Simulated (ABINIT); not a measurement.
# AlH3 (Pm-3m): from the cell to the phonon bands, part 4 of 5

How does AlH3 (Pm-3m) vibrate, and is this structure a minimum?

ABINIT 10.8.3; DFT LDA, scalar-relativistic, plane waves, PseudoDojo stringent norm-conserving pseudopotentials.

So far. Step 9 (Linear response at Γ): The acoustic modes at Γ come out as far as 0.5 cm⁻¹ from zero, where they should vanish, a small numerical error. The relaxed cell has a = 3.387 Å (conventional setting).

The structure was built from a prototype and need not be the compound's stable phase.

### Step 10. Linear response on the mesh

Linear response treats each wavevector in the unit cell, with no supercell; the 4×4×4 mesh fixes the range of the force constants to be had.

The input, dfpt_q.abi:

```
ndtset 9

# wavevectors
qpt1 0.25 0.0 0.0
qpt2 0.5 0.0 0.0
qpt3 0.25 0.25 0.0
qpt4 0.5 0.25 0.0
qpt5 0.5 0.5 0.0
qpt6 0.25 0.25 0.25
qpt7 0.5 0.25 0.25
qpt8 0.5 0.5 0.25
qpt9 0.5 0.5 0.5

# displacements
getwfk_filepath "gso_WFK"
getwfq_filepath "gso_WFK"
kptopt 3
nqpt 1
rfphon 1
rfatpol 1 4
rfdir 1 1 1
tolvrs 1.0d-10
prtwf 0

# basis, mesh and filling
ecut 31.0
ngkpt 4 4 4
nshiftk 1
shiftk 0.0 0.0 0.0
istwfk *1
occopt 3
tsmear 0.01
nband 8
nstep 100
diemac 1000000.0
prtebands 0
prtgsr 0
useylm 1

# cell and atoms
acell 3*1.0 Angstrom
rprim 
    3.387127156 0.0 0.0
    0.0 3.387127156 0.0
    0.0 0.0 3.387127156
ntypat 2
znucl 13 1
natom 4
typat 1 2 2 2
xred 
    0.0 0.0 0.0
    0.5 0.0 0.0
    0.0 0.5 0.0
    0.0 0.0 0.5
pp_dirpath "./pseudo"
pseudos "Al.upf, H.upf"
```

Launch:

```console
OMP_NUM_THREADS=1 mpirun -n 2 abinit dfpt_q.abi > dfpt_q.log
```

Numbers of over 12 decimals in the logs are rounded to 6 here.

dfpt_q.abo, the main output file:

```text
[banners, grids, parts of the stress and lines that vanish by symmetry left out]
- input  file    -> dfpt_q.abi
- output file    -> dfpt_q.abo
- root for input  files -> dfpt_qi
[...]
DATASET    1 : space group Pm -3 m (#221); Bravais cP (primitive cubic)
[...]
nfft =       46656          nkpt =          64
[...]
DATASET    2 : space group Pm -3 m (#221); Bravais cP (primitive cubic)
[...]
nfft =       46656          nkpt =          64
[...]
DATASET    3 : space group Pm -3 m (#221); Bravais cP (primitive cubic)
[...]
nfft =       46656          nkpt =          64
[...]
DATASET    4 : space group Pm -3 m (#221); Bravais cP (primitive cubic)
[...]
nfft =       46656          nkpt =          64
[...]
DATASET    8 : space group Pm -3 m (#221); Bravais cP (primitive cubic)
[...]
nfft =       46656          nkpt =          64
[...]
DATASET    9 : space group Pm -3 m (#221); Bravais cP (primitive cubic)
[...]
nfft =       46656          nkpt =          64
[...]
== DATASET  1 ==================================================================
[...]
cutoff_energies: {ecut:  31.0, pawecutdg:  -1.0, }
[...]
Perturbation : displacement of atom   1   along direction   1
[...]
-ETOT  1   10.352080231755     -3.607E+01 3.296E-01 1.668E+05
 ETOT  2   7.911534     -2.441E+00 1.625E-02 6.725E+04
 ETOT  3   6.942442     -9.691E-01 1.900E-03 2.124E+04
 ETOT  4   6.518454     -4.240E-01 2.408E-03 6.468E+02
 ETOT  5   6.505191     -1.326E-02 4.125E-04 2.219E+00
[...]
At SCF step   12       vres2   =  1.16E-12 < tolvrs=  1.00E-10 =>converged.
[...]
Perturbation : displacement of atom   1   along direction   2
[...]
-ETOT  1   4.123543     -2.324E+01 3.885E-01 5.873E+02
[...]
At SCF step   11       vres2   =  4.79E-12 < tolvrs=  1.00E-10 =>converged.
[...]
Perturbation : displacement of atom   2   along direction   1
[...]
-ETOT  1   11.362972249464     -4.516E+01 2.588E-01 1.634E+05
[...]
At SCF step   12       vres2   =  6.22E-12 < tolvrs=  1.00E-10 =>converged.
[...]
Perturbation : displacement of atom   2   along direction   2
[...]
-ETOT  1  0.663789     -4.385E+01 3.021E-01 5.882E+02
[...]
At SCF step    8       vres2   =  6.19E-11 < tolvrs=  1.00E-10 =>converged.
[...]
Perturbation : displacement of atom   3   along direction   1
[...]
-ETOT  1   1.428957     -4.520E+01 1.369E-01 2.691E+04
[...]
Perturbation : displacement of atom   3   along direction   2
[...]
-ETOT  1   6.641230     -4.776E+01 3.871E-01 3.227E+03
[...]
Perturbation : displacement of atom   3   along direction   3
[...]
-ETOT  1  0.642214     -4.387E+01 1.515E-01 5.646E+02
[...]
Phonon wavevector (reduced coordinates) :  0.25000  0.00000  0.00000
 Phonon energies in Hartree :
[...]
Phonon frequencies in cm-1    :
-  1.009346E+02  1.009346E+02  2.500444E+02  5.019838E+02  5.019838E+02
-  5.658522E+02  5.658522E+02  5.735483E+02  7.083052E+02  1.915226E+03
-  1.915226E+03  2.003754E+03
[...]
== DATASET  2 ==================================================================
[...]
cutoff_energies: {ecut:  31.0, pawecutdg:  -1.0, }
[...]
Perturbation : displacement of atom   1   along direction   1
[...]
-ETOT  1   7.010277     -4.032E+01 3.458E-01 1.230E+03
[...]
Perturbation : displacement of atom   1   along direction   2
[...]
-ETOT  1   4.158115     -2.274E+01 3.274E-01 4.987E+02
[...]
Perturbation : displacement of atom   2   along direction   1
[...]
-ETOT  1   11.104794613779     -4.552E+01 2.219E-01 4.809E+04
[...]
Perturbation : displacement of atom   2   along direction   2
[...]
-ETOT  1  0.670921     -4.379E+01 3.298E-01 5.591E+02
[...]
Perturbation : displacement of atom   3   along direction   1
[...]
-ETOT  1   1.324976     -4.541E+01 1.870E-01 7.422E+03
[...]
Perturbation : displacement of atom   3   along direction   2
[...]
-ETOT  1   6.678249     -4.767E+01 3.621E-01 3.075E+03
[...]
Perturbation : displacement of atom   3   along direction   3
[...]
-ETOT  1  0.641207     -4.382E+01 1.317E-01 5.146E+02
[...]
Phonon wavevector (reduced coordinates) :  0.50000  0.00000  0.00000
 Phonon energies in Hartree :
[...]
Phonon frequencies in cm-1    :
-  1.370424E+02  1.370424E+02  3.579723E+02  5.218429E+02  5.218429E+02
-  5.747063E+02  5.747063E+02  5.896523E+02  7.431315E+02  1.916878E+03
-  1.916878E+03  2.028296E+03
[...]
== DATASET  3 ==================================================================
[...]
cutoff_energies: {ecut:  31.0, pawecutdg:  -1.0, }
[...]
Phonon wavevector (reduced coordinates) :  0.50000  0.25000  0.25000
 Phonon energies in Hartree :
[...]
Phonon frequencies in cm-1    :
-  1.890601E+02  2.354337E+02  2.455390E+02  3.209973E+02  3.919477E+02
-  4.684031E+02  7.188131E+02  7.468499E+02  7.834942E+02  1.751744E+03
-  1.816309E+03  2.128780E+03
[...]
== DATASET  8 ==================================================================
[...]
cutoff_energies: {ecut:  31.0, pawecutdg:  -1.0, }
[...]
Perturbation : displacement of atom   1   along direction   1
[...]
-ETOT  1   7.515630     -2.804E+01 3.389E-01 3.928E+02
[...]
Perturbation : displacement of atom   1   along direction   3
[...]
-ETOT  1   5.740277     -2.430E+01 3.261E-01 5.473E+02
[...]
Perturbation : displacement of atom   2   along direction   1
[...]
-ETOT  1   7.400709     -4.791E+01 2.486E-01 9.107E+03
[...]
Perturbation : displacement of atom   2   along direction   2
[...]
-ETOT  1  0.635784     -4.479E+01 2.970E-01 1.305E+03
[...]
Perturbation : displacement of atom   2   along direction   3
[...]
-ETOT  1  0.663505     -4.414E+01 3.050E-01 7.568E+02
[...]
Perturbation : displacement of atom   4   along direction   1
[...]
-ETOT  1  0.839955     -4.458E+01 1.275E-01 1.915E+03
[...]
Perturbation : displacement of atom   4   along direction   3
[...]
-ETOT  1   6.844752     -4.785E+01 4.109E-01 4.449E+03
[...]
Phonon wavevector (reduced coordinates) :  0.50000  0.50000  0.25000
 Phonon energies in Hartree :
[...]
Phonon frequencies in cm-1    :
- -3.502013E+02  2.137982E+02  2.137982E+02  3.226718E+02  4.498912E+02
-  4.498912E+02  7.640999E+02  7.640999E+02  8.022163E+02  1.653997E+03
-  1.797090E+03  2.144646E+03
[...]
== DATASET  9 ==================================================================
[...]
cutoff_energies: {ecut:  31.0, pawecutdg:  -1.0, }
[...]
Perturbation : displacement of atom   1   along direction   1
[...]
-ETOT  1   7.841448     -2.587E+01 4.234E-01 3.805E+02
[...]
Perturbation : displacement of atom   2   along direction   1
[...]
-ETOT  1   6.935720     -4.817E+01 2.440E-01 6.117E+03
[...]
At SCF step    8       vres2   =  1.37E-11 < tolvrs=  1.00E-10 =>converged.
[...]
Perturbation : displacement of atom   2   along direction   2
[...]
-ETOT  1  0.617611     -4.460E+01 3.115E-01 1.074E+03
[...]
ETOT  7  0.403704     -2.753E-11 4.237E-12 1.181E-09
 ETOT  8  0.403704     -3.837E-13 1.215E-14 6.418E-12
 At SCF step    8       vres2   =  6.42E-12 < tolvrs=  1.00E-10 =>converged.
[...]
Phonon wavevector (reduced coordinates) :  0.50000  0.50000  0.50000
 Phonon energies in Hartree :
[...]
Phonon frequencies in cm-1    :
- -3.497432E+02 -3.497432E+02 -3.497432E+02  4.309401E+02  4.309401E+02
-  4.309401E+02  7.993637E+02  7.993637E+02  7.993637E+02  1.678287E+03
-  1.678287E+03  2.160997E+03
[...]
fcart6     0.0000000000E+00  0.0000000000E+00  0.0000000000E+00
   
================================================================================
```

The job ended after 37 min (2 MPI ranks of AMD EPYC (Zen 3), shared host; 72 min of CPU time).

This step gave:

```
lowest mode on the q mesh (acoustic ones at the zone centre apart) : -350.2 cm⁻¹
```

Frequencies (cm⁻¹) before the sum rule at the irreducible wavevectors but Γ, which is solved apart; negative means imaginary. Frequencies by wavevector:

| q (fractions) | star | mode 1 | mode 2 | mode 3 | mode 4 | mode 10 | mode 11 | mode 12 |
| --- | --- | --- | --- | --- | --- | --- | --- | --- |
| 0.25 0 0 | 6 | 100.9 | 100.9 | 250 | 502 | 1915 | 1915 | 2004 |
| 0.5 0 0 | 3 | 137 | 137 | 358 | 521.8 | 1917 | 1917 | 2028 |
| 0.25 0.25 0 | 12 | 136.6 | 215.2 | 282.4 | 384.2 | 1819 | 1915 | 2073 |
| 0.5 0.25 0 | 12 | 159.9 | 222 | 288.5 | 394.3 | 1773 | 1917 | 2090 |
| 0.5 0.5 0 | 3 | -350.1 | 176.8 | 380.9 | 380.9 | 1626 | 1919 | 2108 |
| 0.25 0.25 0.25 | 8 | 219.9 | 219.9 | 319.6 | 329.2 | 1817 | 1817 | 2114 |
| 0.5 0.25 0.25 | 12 | 189.1 | 235.4 | 245.5 | 321 | 1752 | 1816 | 2129 |
| 0.5 0.5 0.25 | 6 | -350.2 | 213.8 | 213.8 | 322.7 | 1654 | 1797 | 2145 |
| 0.5 0.5 0.5 | 1 | -349.7 | -349.7 | -349.7 | 430.9 | 1678 | 1678 | 2161 |

### Step 11. Interpolated phonon bands

anaddb transforms the dynamical matrices to force constants and back along the path; points of the mesh come back as solved, but for the sum rule and, in polar crystals, the LO-TO term at Γ; the rest is interpolation.

The input, anaddb.abi:

```
ddb_filepath "all_DDB"
output_file "anaddb.abo"
outdata_prefix "anaddb"
ifcflag 1
ngqpt 4 4 4
nqshft 1
q1shft 0.0 0.0 0.0
asr 1
chneut 0
dipdip 0
dipquad 0
quadquad 0
enunit 0
eivec 0
nph1l 62
qph1l 
    0.0 0.0 0.0 1.0
    0.0 0.05 0.0 1.0
    0.0 0.1 0.0 1.0
    0.0 0.15 0.0 1.0
    0.0 0.2 0.0 1.0
    0.0 0.25 0.0 1.0
    0.0 0.3 0.0 1.0
    0.0 0.35 0.0 1.0
    0.0 0.4 0.0 1.0
    0.0 0.45 0.0 1.0
    0.0 0.5 0.0 1.0
    0.05 0.5 0.0 1.0
    0.1 0.5 0.0 1.0
    0.15 0.5 0.0 1.0
    0.2 0.5 0.0 1.0
    0.25 0.5 0.0 1.0
    0.3 0.5 0.0 1.0
    0.35 0.5 0.0 1.0
    0.4 0.5 0.0 1.0
    0.45 0.5 0.0 1.0
    0.5 0.5 0.0 1.0
    0.45 0.45 0.0 1.0
    0.4 0.4 0.0 1.0
    0.35 0.35 0.0 1.0
    0.3 0.3 0.0 1.0
    0.25 0.25 0.0 1.0
    0.2 0.2 0.0 1.0
    0.15 0.15 0.0 1.0
    0.1 0.1 0.0 1.0
    0.05 0.05 0.0 1.0
    0.0 0.0 0.0 1.0
    0.05 0.05 0.05 1.0
    0.1 0.1 0.1 1.0
    0.15 0.15 0.15 1.0
    0.2 0.2 0.2 1.0
    0.25 0.25 0.25 1.0
    0.3 0.3 0.3 1.0
    0.35 0.35 0.35 1.0
    0.4 0.4 0.4 1.0
    0.45 0.45 0.45 1.0
    0.5 0.5 0.5 1.0
    0.45 0.5 0.45 1.0
    0.4 0.5 0.4 1.0
    0.35 0.5 0.35 1.0
    0.3 0.5 0.3 1.0
    0.25 0.5 0.25 1.0
    0.2 0.5 0.2 1.0
    0.15 0.5 0.15 1.0
    0.1 0.5 0.1 1.0
    0.05 0.5 0.05 1.0
    0.0 0.5 0.0 1.0
    0.5 0.5 0.5 1.0
    0.5 0.5 0.45 1.0
    0.5 0.5 0.4 1.0
    0.5 0.5 0.35 1.0
    0.5 0.5 0.3 1.0
    0.5 0.5 0.25 1.0
    0.5 0.5 0.2 1.0
    0.5 0.5 0.15 1.0
    0.5 0.5 0.1 1.0
    0.5 0.5 0.05 1.0
    0.5 0.5 0.0 1.0
```

The input, mrgddb.in:

```
all_DDB
merged
10
dfpt_gammao_DDB
dfpt_qo_DS1_DDB
dfpt_qo_DS2_DDB
dfpt_qo_DS3_DDB
dfpt_qo_DS4_DDB
dfpt_qo_DS5_DDB
dfpt_qo_DS6_DDB
dfpt_qo_DS7_DDB
dfpt_qo_DS8_DDB
dfpt_qo_DS9_DDB
```

Launch:

```console
mrgddb < mrgddb.in > mrgddb.log
OMP_NUM_THREADS=1 anaddb anaddb.abi > anaddb.log
```

anaddb.abo, the main output file:

```text
[banners, grids, parts of the stress and lines that vanish by symmetry left out]
-outvars_anaddb: echo values of input variables ----------------------

 Flags :
[...]
Phonon wavevector (reduced coordinates) :  0.00000  0.00000  0.00000
 Phonon energies in Hartree :
[...]
Phonon frequencies in cm-1    :
-  0.000000E+00  0.000000E+00  0.000000E+00  4.777874E+02  4.777874E+02
-  4.777874E+02  5.535091E+02  5.535091E+02  5.535091E+02  1.914332E+03
-  1.914332E+03  1.914332E+03
[...]
Phonon wavevector (reduced coordinates) :  0.00000  0.05000  0.00000
 Phonon energies in Hartree :
[...]
Phonon frequencies in cm-1    :
-  2.342023E+01  2.342023E+01  5.662179E+01  4.791369E+02  4.791369E+02
-  4.980974E+02  5.541360E+02  5.541360E+02  5.545877E+02  1.914359E+03
-  1.914359E+03  1.919947E+03
[...]
Phonon wavevector (reduced coordinates) :  0.00000  0.10000  0.00000
 Phonon energies in Hartree :
[...]
Phonon frequencies in cm-1    :
-  4.590489E+01  4.590489E+01  1.112442E+02  4.829441E+02  4.829441E+02
-  5.491270E+02  5.559542E+02  5.559542E+02  5.576593E+02  1.914447E+03
-  1.914447E+03  1.935590E+03
[...]
Phonon wavevector (reduced coordinates) :  0.00000  0.15000  0.00000
 Phonon energies in Hartree :
[...]
Phonon frequencies in cm-1    :
-  6.666104E+01  6.666104E+01  1.622733E+02  4.885680E+02  4.885680E+02
-  5.587654E+02  5.587654E+02  5.622723E+02  6.108936E+02  1.914613E+03
-  1.914613E+03  1.957911E+03
[...]
Phonon wavevector (reduced coordinates) :  0.00000  0.20000  0.00000
 Phonon energies in Hartree :
[...]
Phonon frequencies in cm-1    :
-  8.511946E+01  8.511946E+01  2.087107E+02  4.951787E+02  4.951787E+02
-  5.622224E+02  5.622224E+02  5.677951E+02  6.668783E+02  1.914873E+03
-  1.914873E+03  1.982220E+03
[...]
Phonon wavevector (reduced coordinates) :  0.00000  0.25000  0.00000
 Phonon energies in Hartree :
[...]
Phonon frequencies in cm-1    :
-  1.009355E+02  1.009355E+02  2.500448E+02  5.019856E+02  5.019856E+02
-  5.658538E+02  5.658538E+02  5.735499E+02  7.083064E+02  1.915227E+03
-  1.915227E+03  2.003756E+03
  Phonon wavevector (reduced coordinates) :  0.00000  0.30000  0.00000
 Phonon energies in Hartree :
[...]
Phonon frequencies in cm-1    :
-  1.139364E+02  1.139364E+02  2.859191E+02  5.083693E+02  5.083693E+02
-  5.691609E+02  5.691609E+02  5.789298E+02  7.331461E+02  1.915655E+03
-  1.915655E+03  2.019105E+03
  Phonon wavevector (reduced coordinates) :  0.00000  0.35000  0.00000
 Phonon energies in Hartree :
[...]
Phonon frequencies in cm-1    :
[...]
-  1.916103E+03  2.027210E+03
  Phonon wavevector (reduced coordinates) :  0.00000  0.40000  0.00000
 Phonon energies in Hartree :
[...]
Phonon frequencies in cm-1    :
[...]
-  1.916503E+03  2.029484E+03
  Phonon wavevector (reduced coordinates) :  0.00000  0.45000  0.00000
 Phonon energies in Hartree :
[...]
Phonon frequencies in cm-1    :
[...]
-  1.916780E+03  2.028889E+03
  Phonon wavevector (reduced coordinates) :  0.00000  0.50000  0.00000
 Phonon energies in Hartree :
[...]
Phonon frequencies in cm-1    :
[...]
-  1.916879E+03  2.028297E+03
  Phonon wavevector (reduced coordinates) :  0.05000  0.50000  0.00000
 Phonon energies in Hartree :
[...]
Phonon frequencies in cm-1    :
[...]
-  1.916820E+03  2.034104E+03
  Phonon wavevector (reduced coordinates) :  0.10000  0.50000  0.00000
 Phonon energies in Hartree :
[...]
Phonon frequencies in cm-1    :
[...]
-  1.916678E+03  2.047670E+03
  Phonon wavevector (reduced coordinates) :  0.15000  0.50000  0.00000
 Phonon energies in Hartree :
[...]
Phonon frequencies in cm-1    :
[...]
-  1.916547E+03  2.063367E+03
[...]
-  1.850762E+03  2.087557E+03
  Phonon wavevector (reduced coordinates) :  0.25000  0.25000  0.25000
 Phonon energies in Hartree :
[...]
Phonon frequencies in cm-1    :
[...]
-  4.065307E+02  7.053137E+02  7.053137E+02  7.635425E+02  1.816634E+03
-  1.816634E+03  2.113992E+03
  Phonon wavevector (reduced coordinates) :  0.30000  0.30000  0.30000
 Phonon energies in Hartree :
[...]
Phonon frequencies in cm-1    :
-  1.858424E+02  1.858424E+02  2.080011E+02  3.596153E+02  3.941886E+02
-  3.941886E+02  7.392717E+02  7.392717E+02  7.780345E+02  1.778660E+03
-  1.778660E+03  2.131874E+03
  Phonon wavevector (reduced coordinates) :  0.35000  0.35000  0.35000
 Phonon energies in Hartree :
[...]
Phonon frequencies in cm-1    :
- -1.387063E+02 -7.187346E+01 -7.187346E+01  3.900735E+02  4.026318E+02
-  4.026318E+02  7.661952E+02  7.661952E+02  7.893461E+02  1.740210E+03
-  1.740210E+03  2.145020E+03
  Phonon wavevector (reduced coordinates) :  0.40000  0.40000  0.40000
 Phonon energies in Hartree :
[...]
Phonon frequencies in cm-1    :
- -2.693968E+02 -2.408836E+02 -2.408836E+02  4.121628E+02  4.165852E+02
[...]
-  1.707319E+03  2.154124E+03
  Phonon wavevector (reduced coordinates) :  0.45000  0.45000  0.45000
 Phonon energies in Hartree :
[...]
Phonon frequencies in cm-1    :
[...]
-  1.685712E+03  2.159330E+03
  Phonon wavevector (reduced coordinates) :  0.50000  0.50000  0.50000
 Phonon energies in Hartree :
[...]
Phonon frequencies in cm-1    :
[...]
Phonon wavevector (reduced coordinates) :  0.50000  0.50000  0.05000
 Phonon energies in Hartree :
[...]
Phonon frequencies in cm-1    :
[...]
-  1.912197E+03  2.111125E+03
  Phonon wavevector (reduced coordinates) :  0.50000  0.50000  0.00000
 Phonon energies in Hartree :
[...]
Phonon frequencies in cm-1    :
- -3.501412E+02  1.767558E+02  3.808632E+02  3.808632E+02  5.949097E+02
-  5.949097E+02  6.639730E+02  6.639730E+02  8.045289E+02  1.625642E+03
-  1.918812E+03  2.108332E+03
-
```

Wall time 1.1 s (1 thread).

Numbers from this step:

| Property | Result |
| --- | --- |
| lowest frequency on the path | -350.2 cm⁻¹ |

Anaddb. The phonon branches at the labelled points (cm⁻¹):

| point | branch 1 | branch 2 | branch 3 | branch 4 | branch 9 | branch 10 | branch 11 | branch 12 |
| --- | --- | --- | --- | --- | --- | --- | --- | --- |
| Γ | 0 | 0 | 0 | 478 | 554 | 1914 | 1914 | 1914 |
| halfway | 101 | 101 | 250 | 502 | 708 | 1915 | 1915 | 2004 |
| X | 137 | 137 | 358 | 522 | 743 | 1917 | 1917 | 2028 |
| halfway | 160 | 222 | 288 | 394 | 776 | 1773 | 1917 | 2090 |
| M | -350 | 177 | 381 | 381 | 804 | 1626 | 1919 | 2108 |
| halfway | 137 | 215 | 282 | 384 | 751 | 1819 | 1915 | 2073 |
| Γ | 0 | 0 | 0 | 478 | 554 | 1914 | 1914 | 1914 |
| halfway | 220 | 220 | 320 | 329 | 764 | 1817 | 1817 | 2114 |
| R | -350 | -350 | -350 | 431 | 799 | 1678 | 1678 | 2161 |
| halfway | 189 | 235 | 246 | 321 | 784 | 1752 | 1816 | 2129 |
| X | 137 | 137 | 358 | 522 | 743 | 1917 | 1917 | 2028 |
| jump to R | -350 | -350 | -350 | 431 | 799 | 1678 | 1678 | 2161 |
| halfway | -350 | 214 | 214 | 323 | 802 | 1654 | 1797 | 2145 |
| M | -350 | 177 | 381 | 381 | 804 | 1626 | 1919 | 2108 |

The path dips to 350i cm⁻¹.

(Part 4 of 5 ends here.)

[Host names and launcher messages were left out of these logs when they were recorded.]

[Logs are printed without paths, hosts, clocks, repeated set-up lines and the standing remarks that a program may print on its own settings, such as how far it seeks lower states.]

[Hosts, paths, dates, database ids (printed as entryN), source tags and the programs' standing remarks are cut or masked in the printed files.]
